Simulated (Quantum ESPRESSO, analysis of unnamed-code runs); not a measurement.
# Calculated records

Vibrations at O_Si (A centre) in Si (Fd-3m) from displaced atoms (Quantum ESPRESSO). The cell holds 64 atoms: 63 Si and 1 O. Cell: a = 10.801 Å, b = 10.801 Å, c = 10.801 Å, α = 90.0°, β = 90.0°, γ = 90.0°. It derives from Si. Nearest the centre at fractional (0.500, 0.500, 0.500): O57 at 0.98 Å, Si61 at 2.15 Å, Si38 at 2.16 Å, Si23 at 2.47 Å, Si16 at 2.47 Å, Si58 at 3.61 Å, Si34 at 3.61 Å, Si42 at 3.79 Å. The calculation used Quantum ESPRESSO plane-wave DFT, LDA, GBRV 1.5 LDA potentials; relaxation of all atoms of a defect supercell at fixed charge in a uniform background (and 2 further levels or steps) in Quantum ESPRESSO 7.5 and analysis of the unnamed code runs 0.2.0, with cutoff 612.256 eV, 137 bands, potential files O: o_lda_v1.2.uspp.F.UPF, Si: si_lda_v1.uspp.F.UPF, valence O: 6.0, Si: 4.0 e, potential kinds O: us, Si: us, LDA form PZ81 in one of its runs. The atoms displaced is 8. The highest modes are 842, 526, 480, 459 cm⁻¹ and the highest mode lies on are O57, share 0.78. It took 49 runs, 1.6 h in all on 4 MPI ranks of Arm Neoverse V1, shared host (the runs of this entry). The highest mode lies at 842 cm⁻¹, with a share of 0.78 on O57. In the relaxed cell the nearest neighbours of O57 are Si61 at 1.68 Å, Si38 at 1.69 Å and Si16 at 3.15 Å. Limits: harmonic modes at zero temperature, one cell at the zone centre, and LDA's own bond lengths, which move frequencies by a few per cent; hydrogen in a bridge or a short hydrogen bond is strongly anharmonic, and modes on the outer displaced atoms depend on the cut.

[Hosts, paths, dates, database ids (printed as entryN), source tags and the programs' standing remarks are cut or masked in the printed files.]
